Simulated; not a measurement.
**Se on Mo(110), shortbridge start, 2x2 cell: photoemission fingerprints**

Wanted: core-level shifts and unfolded surface bands for Se on Mo(110), shortbridge start, 2x2 cell.

Main program and level: unnamed code; DFT, PBE, plane-wave PAW, scalar-relativistic; PAW set soft_1.

## (1) The starting structure

The cell holds 4 atoms: 4 Mo. Its edges and angles: a = 3.160 Å, b = 2.737 Å, c = 21.703 Å, α = 90.0°, β = 90.0°, γ = 54.7°. It derives from Mo. Vacuum lies along c.

## (2) The clean face

The clean face is the reference for what the added atoms change.

File input.yaml:

```yaml
crystal:
  lattice:
    - [3.16, 0.0, 0.0]
    - [1.58, 2.2344574285, 0.0]
    - [0.0, 0.0, 21.7033722856]
  atoms:
    - { symbol: Mo, position: [0.0, 0.0, 0.654431583] }
    - { symbol: Mo, position: [0.5, 0.0, 0.551477194] }
    - { symbol: Mo, position: [0.0, 0.0, 0.448522806] }
    - { symbol: Mo, position: [0.5, 0.0, 0.345568417] }
kpoints:
  mp_grid: { grid: [18, 18, 1] }
scf:
  occupations: { method: fermi_dirac, width: 0.05 }
  n_extra_bands: 12
hamiltonian:
  xc: pbe
  pseudopotentials: { kind: paw, paw: { folder: soft_1 } }
output:
  forces: true
  write_potential: true
  volumetric_format: []
  dos:
    projected: true
    de: 0.05
    e_range: [-30, 12]
    method: { smearing: { sigma: 0.1, scheme: gaussian } }
efield:
  axis: 3
  dipole_correction: true
relax:
  f_tol: 0.03
  max_steps: 50
  constraints: [{ sites: [2, 3] }]
```

Run with:

```console
$ dft run input.yaml --threads 8 --pin off --max-ram 40960MiB --backend cuda --events-out ev --progress --plain --runs-dir out
```

Numbers of over 12 decimals in the logs are rounded to 6 here.

Log:

```text
The last accepted step is kept in <dir> (removed where the run ends without a failure and the disk answers)
scf.n_extra_bands = 12 over 28 filled bands (N_el = 56.0): the run solves 40 bands
Engine: dft, aarch64-unknown-linux-gnu
Pseudopotentials: kind: paw
Pseudopotential: Mo, paw, valence charge 14, recommended cutoff 420 eV (normal), soft_1/Mo.paw
Functional definition: PBE
  parameter kappa = 0.804
  parameter beta = 0.066725
  exchange = pbe_x(kappa = kappa, mu = beta*pi^2/3)
  correlation = pbe_c(beta = beta)
[...]
Crystal: 4 atoms, lattice volume = 153.245 Å³
Basis set: ecut = 420 eV, 3051 PW (Γ), exchange–correlation on 48×40×300 points (8 copies of the dense FFT grid, shifted against one another)
Bands: 40, of which v1, the nominal top of the filled ones, is band 28 counted from 1 (27 counted from 0)
Symmetry: 4 space group operations
k-points: 91 of 324
Non-local potential: Mo, projectors of the file, l = 0: 3, l = 1: 2, l = 2: 2, l = 3: 1
PAW form: soft (Blöchl's): semilocal exchange-correlation on the pseudo side does not see the compensation charge
PAW one-centre angular grid: Mo, 590 points (default); XC on 64 Gauss nodes
Initial density: superposition of atomic densities (neutral atoms: chi_scale 0, normalization atom)
Initial wavefunctions: pseudopotential atomic-orbital guess
[...]
Functional: x = pbe(κ = 0.804, μ = 0.219515), c = pbe(β = 0.066725)
SCF iter   1: F=—  HF=-19824.755437 eV  |F-HF|=—  |Δ(HF+E_count)|=         —  Δρ=6.71e-2  dr2=1.73e1  ethr=3.10e-3  p=0.000 e·Å  D=1.30e-13 V/Å  ΔV_dip=-0.00 eV  dr2_dipole=3.23e-7  V_vac-E_F(+/−)=6.01/6.01 eV  ⟨swp⟩=8.7  Hψ=17505  notcnv=0
efield: sawtooth ramp at fractional position 0.9500 (placed from the atoms, in the widest stretch of the axis that holds none; the zero of the levels goes with the place), width 0.1000; the density the first Hamiltonian is built on has a dipole p = 0.000 e·Å; the dipole correction subtracts the counter field D = 1.30e-13 V/Å, which shifts the + side's vacuum level by -0.00 eV against the − side's; the planar-averaged density in the ramp window peaks in size at 8.7e-7 e/Å³
preconditioner: auto → LDOS  [metal: Δε(μ)=0.010 eV  Ē_g=5.641 eV  σ=0.050 eV  W_gap=0.05  n_scr=14 (ndim 8)  ℏωp=14.7 eV  f_vac=0.503  D(μ)=3.77/eV (n_scr^D=14)  β→1.0]
SCF iter   2: F=—  HF=-19822.661158 eV  |F-HF|=—  |Δ(HF+E_count)|=    2.09e0  Δρ=4.21e-2  dr2=5.14e0  ethr=3.10e-3  p=-0.000 e·Å  D=-5.66e-5 V/Å  ΔV_dip=0.00 eV  dr2_dipole=1.24e-5  V_vac-E_F(+/−)=4.91/4.91 eV  ⟨swp⟩=3.7  Hψ=10234  notcnv=0  defer=120
[...]
SCF iter   8: F=-19821.683397 eV  HF=-19821.683400 eV  |F-HF|=2.83e-6  |Δ(HF+E_count)|=   8.83e-6  Δρ=3.82e-5  dr2=4.78e-6  ethr=4.02e-8  p=0.000 e·Å  D=8.17e-7 V/Å  ΔV_dip=-0.00 eV  dr2_dipole=6.40e-12  V_vac-E_F(+/−)=4.71/4.71 eV  ⟨swp⟩=20.6  Hψ=40181  notcnv=0
SCF 1 converged in 8 iterations: F = -19821.683397 eV  dr2 = 4.78e-6
  greatest PAW one-centre occupation: 0.999 electrons in one spin orbital (limit 2), on the Mo atom at site 2 (counted from 0), in its partial waves of l = 0
relax step   1: F+E_penalty+E_count = -19821.68339723 eV  Δ(F+E_penalty+E_count) = +0.000e0 eV  max|allowed force component| = 6.244e-1 eV/Å  Δτ_max = 0.0000 Å  (8 SCF iters, dr2 threshold 2.25e-5 eV, accepted)
[...]
efield: sawtooth ramp at fractional position 0.9500 (handed on by an earlier solve), width 0.1000; the density the first Hamiltonian is built on has a dipole p = 0.000 e·Å; the dipole correction subtracts the counter field D = 7.31e-7 V/Å, which shifts the + side's vacuum level by -0.00 eV against the − side's; the planar-averaged density in the ramp window peaks in size at 7.2e-6 e/Å³
preconditioner: auto → LDOS  [metal: Δε(μ)=0.022 eV  Ē_g=5.267 eV  σ=0.050 eV  W_gap=0.11  n_scr=14 (ndim 8)  ℏωp=14.7 eV  f_vac=0.522  D(μ)=3.89/eV (n_scr^D=14)  β→1.0]
[...]
SCF 2 converged in 6 iterations: F = -19821.668068 eV  dr2 = 9.25e-6
  greatest PAW one-centre occupation: 0.999 electrons in one spin orbital (limit 2), on the Mo atom at site 1 (counted from 0), in its partial waves of l = 0
relax step   2: F+E_penalty+E_count = -19821.66806818 eV  Δ(F+E_penalty+E_count) = +1.533e-2 eV  max|allowed force component| = 9.087e-1 eV/Å  Δτ_max = 0.1941 Å  (6 SCF iters, dr2 threshold 2.44e-5 eV, rejected (line search))
[...]
SCF 3 converged in 8 iterations: F = -19821.712902 eV  dr2 = 2.84e-8
relax step   3: F+E_penalty+E_count = -19821.71290197 eV  Δ(F+E_penalty+E_count) = -2.950e-2 eV  max|allowed force component| = 2.493e-1 eV/Å  Δτ_max = 0.0952 Å  (8 SCF iters, accepted)
[...]
relax step   4: F+E_penalty+E_count = -19821.71474830 eV  Δ(F+E_penalty+E_count) = -1.846e-3 eV  max|allowed force component| = 9.072e-2 eV/Å  Δτ_max = 0.0321 Å  (5 SCF iters, dr2 threshold 3.88e-6 eV, accepted)
[...]
relax step   5: F+E_penalty+E_count = -19821.71542063 eV  Δ(F+E_penalty+E_count) = -6.723e-4 eV  max|allowed force component| = 7.114e-4 eV/Å  Δτ_max = 0.0138 Å  (5 SCF iters, dr2 threshold 1.09e-6 eV, accepted)
[...]
SCF 6 converged in 3 iterations: F = -19821.715421 eV  dr2 = 1.76e-8
relax step   6: F+E_penalty+E_count = -19821.71542077 eV  Δ(F+E_penalty+E_count) = -1.414e-7 eV  max|allowed force component| = 5.225e-4 eV/Å  Δτ_max = 0.0000 Å  (3 SCF iters, accepted)
[...]
SCF converged after 3 iterations
Free energy (F): -19821.715421 eV
Harris-Foulkes:  -19821.715421 eV  (|F-HF|=3.02e-10)
Internal energy: -19821.685199 eV  (E = F + TS)
E sigma→0 (E₀):  -19821.700310 eV
Entropy (-TS):   -0.030222 eV (-7.555 meV/atom)
Fermi energy:    5.963185 eV
Dipole field:    D = 0.006101 V/Å  (p = 0.005167 e·Å, saw-weighted, corrected)
Work function:   Φ+ = 4.5834 eV   Φ− = 4.7158 eV
Levels:          The Fermi level and band energies are counted from a zero that moves with the ramp; work functions are not
--- Per-component energies (eV) ---
  E_band       = -1060.982153
  E_kinetic    = 1682.657671
  E_local      = -55585.975762  (includes V_loc(G=0)·N_el)
  E_nonlocal   = 594.953147
  E_hartree    = 26880.336792
  E_xc         = -701.178676
  E_vxc        = -873.734285  (∫ρ·V_xc dr)
  E_paw        = -12847.597885  (= ΣΔE_a)
  E_vpaw       = -639.557222  (= ΣTr[D̂ρ^β])
  E_aug_tail   = 0.000195  (compensation charges beyond the density's cutoff)
  E_efield     = 0.000016  (sawtooth field / dipole correction)
  E_vefield    = 0.007344  (∫n·V_field dr)
  E_ewald      = 20155.119303
  E_smearing   = -0.030222  (= −TS)
  E_closure    = 0.000000  (closes the sum)
  Σ components = -19821.715421   (vs F -19821.715421, Δ=0.00e0)
--- Forces (eV/Å), atoms counted from 1 ---
  atom   1  Mo     0.00000000     0.00000000     0.00035457
  atom   2  Mo     0.00000000    -0.00000000    -0.00052247
  atom   3  Mo     0.00000000    -0.00000000    -0.57897292
  atom   4  Mo     0.00000000     0.00000000     0.57905790
  max |Σ_I F_I| component: 8.29e-5 eV/Å
--- Band table (eV; the first three rows and the last of 91) ---
  k-point 0: bands = [... 24 lower, 4.4995, 4.6074, 4.7542, 4.9235, 6.0939, 6.2933, 7.0635, 7.1055, ... 8 higher]
  k-point 1: bands = [... 24 lower, 4.5874, 4.6056, 4.7143, 4.8672, 5.8377, 6.2403, 6.4772, 6.7783, ... 8 higher]
  k-point 2: bands = [... 24 lower, 4.5703, 4.7067, 4.8104, 4.9571, 5.2423, 5.6350, 6.1009, 6.2602, ... 8 higher]
  k-point 90: bands = [... 24 lower, 4.3949, 4.5668, 4.8407, 5.0405, 5.2976, 6.2970, 6.9492, 7.4987, ... 8 higher]
--- Relaxed structure (6 steps of the walk, 5 accepted, 0 SCFs on fresh bases) ---
  F+E_penalty+E_count = -19821.71542077 eV   max|allowed force component| = 5.225e-4 eV/Å
  atoms:
    - { symbol: Mo, position: [1.1443296162861757e-18, -2.2886592325723515e-18, 0.650187] }
    - { symbol: Mo, position: [0.500000, 1.6169109939506838e-19, 0.551777] }
    - { symbol: Mo, position: [0.0, 0.0, 0.448522806] }
    - { symbol: Mo, position: [0.500000, 0.0, 0.345568417] }
```

Wall time 6.3 s (1 × NVIDIA GB200 with 8 threads of Arm Neoverse V2, shared host); peak memory 1.4 GiB.

The steps of the relaxation:

```csv
step,energy less that of the first step (eV),largest force component (eV/Å)
1,0.0000,0.6244
2,0.0153,0.9087
3,-0.0295,0.2493
4,-0.0314,0.0907
5,-0.0320,0.0007
6,-0.0320,0.0005
```

Relaxation step 2 was tried and not accepted.

The run keeps the 4 symmetry operations that it works with, so distortions that break them were not tested.

The atoms that moved most (Å):

```csv
atom,dx,dy,dz,length
Mo1,0.000,0.000,-0.092,0.092
Mo2,0.000,0.000,0.007,0.007
```

The relaxed structure:

```cif
data_structure
_symmetry_space_group_name_H-M 'P 1'
_symmetry_Int_Tables_number 1
_cell_length_a 3.1600
_cell_length_b 2.7366
_cell_length_c 21.7034
_cell_angle_alpha 90.000
_cell_angle_beta 90.000
_cell_angle_gamma 54.736
_cell_volume 153.25
loop_
_atom_site_label
_atom_site_type_symbol
_atom_site_fract_x
_atom_site_fract_y
_atom_site_fract_z
_atom_site_occupancy
Mo1 Mo 0.00000 0.00000 0.65019 1
Mo2 Mo 0.50000 0.00000 0.55178 1
Mo3 Mo 0.00000 0.00000 0.44852 1
Mo4 Mo 0.50000 0.00000 0.34557 1
```

Numbers from this step:

* free energy: -19821.7154 eV
* energy at zero smearing: -19821.7003 eV
* smearing term TS: 0.03022 eV
* Fermi energy: 5.963 eV
* symmetry operations: 4
* zero of energy: Fermi level
* share of occupied states in no projected shell: 0.0127 of the occupied states in the window
* DOS at the Fermi level: 3.605 states/eV/cell
* work function, upper face: 4.584 eV
* work function, lower face: 4.715 eV

The DOS has structure finer than the step of the table below, so its rows give means over 0.5 eV, whole bins alone (the curve runs from -8.47 to 2.02 eV). Peaks (eV: height): total -3.67: 6.91, -3.08: 6.57, -1.57: 6.06, 1.73: 7.80; Mo 4d -3.67: 5.92, -3.08: 6.37, -1.57: 5.36, 1.73: 7.48; Mo 5s -4.88: 1.00, -4.58: 1.09, -3.77: 0.982, -1.27: 0.627; Mo 5p* -3.67: 0.139, -1.68: 0.180, 0.82: 0.242.

* holds the states left over by the projection beside any projected weight of its own. The DOS by E, zero at the Fermi level; means over each step; values in states/eV/cell:

```csv
E (eV),total,Mo 4d,Mo 5s,Mo 5p*
-7.5,0,0,0,0
-7.0,0.0226,1.9e-4,0.0221,3.0e-4
-6.5,0.210,0.00269,0.203,0.00395
-6.0,0.249,0.00917,0.232,0.00726
-5.5,0.468,0.0747,0.379,0.0149
-5.0,2.32,1.58,0.704,0.0370
-4.5,3.95,2.98,0.906,0.0666
-4.0,4.77,3.95,0.733,0.0853
-3.5,5.20,4.62,0.472,0.101
-3.0,5.81,5.61,0.110,0.0903
-2.5,5.25,5.00,0.154,0.0960
-2.0,5.18,4.74,0.314,0.133
-1.5,5.64,4.91,0.564,0.170
-1.0,4.12,3.47,0.495,0.153
-0.5,2.96,2.49,0.346,0.121
0.0,3.95,3.37,0.400,0.181
0.5,4.85,4.31,0.325,0.215
1.0,6.03,5.57,0.243,0.211
1.5,6.36,6.02,0.193,0.145
```

The planar mean, electrostatic potential oscillates, so the rows of the table below give means over windows of 1 Å about each position, cut where the curve ends. Its maxima inside the range that stand out by 2 % of the span (Å: eV): 8.7: -2.18, 10.9: -2.20, 13.0: -3.08. Its minima: 7.5: -22.4, 9.7: -22.9, 12.0: -22.9, 14.2: -22.3.

From the Fermi level. The planar mean, electrostatic potential by z; means over each step:

z (Å), planar mean, electrostatic potential (eV) and a bar from the least value:
```
        0        4.7 ##############################
        1        4.7 ##############################
        2        4.7 ##############################
        3        4.7 ##############################
        4        4.7 ##############################
        5        4.5 ##############################
        6        2.4 ###########################
        7      -13.2 ########
        8      -13.4 ########
        9       -9.1 #############
       10      -17.7 ##
       11       -6.0 #################
       12      -19.7 
       13       -6.7 ################
       14      -19.0 #
       15       -5.0 ##################
       16        3.7 #############################
       17        4.5 ##############################
       18        4.6 ##############################
       19        4.6 ##############################
       20        4.6 ##############################
       21        4.6 ##############################
```

Recipe: projected DOS times atomic cross section and asymmetry factor (unpolarised light, 90° from the beam), occupied states only, Fermi edge at 20 K, a Lorentzian width of 0.2 eV growing by 0 eV per eV of binding energy, and a resolution of 0.3 eV. Each atom is damped by exp[−depth/(λ cos θ)], θ = 0° from the normal, λ from the universal curve. Curves are cut 10 eV under the photon energy, above any shell that the free atom's threshold puts out of reach, or at the lower edge of the window: 8.5 eV at 21.2 eV, 8.5 eV at 100 eV, 8.5 eV at 1486.7 eV and 8.5 eV at 9251.7 eV. Matrix elements of the solid and inelastic losses aren't modelled, nor non-dipole terms, which matter above 3 keV.

Share of each shell in the spectrum's area (%), by photon energy:

```csv
shell,21.2 eV,100 eV,1486.7 eV,9251.7 eV
Mo 5s,0.1,15.3,4.1,41.4
Mo 4d,99.8,84.3,95.7,57.5
```

Cross sections used, in Mb an electron:

```csv
shell,21.2 eV,100 eV,1486.7 eV,9251.7 eV
Mo 5s,0.022,0.014,2.2e-4,5.6e-6
Mo 4d,5.0,0.021,8.4e-4,1.5e-6
```

At the Fermi level the DOS is 3.60 states/eV a cell, and on the broadened curves Mo 4d holds 86 % of the total there.

(Continued in part 2 of 3.)

[Logs are printed without paths, hosts, clocks, repeated set-up lines and the standing remarks that a program may print on its own settings, such as how far it seeks lower states.]

[Hosts, paths, dates, database ids (printed as entryN), source tags and the programs' standing remarks are cut or masked in the printed files.]

[Maps of the electrostatic potential energy from the program leave out the sawtooth potential of an applied field or a dipole correction, so their vacuum need not be flat; work functions include it.]
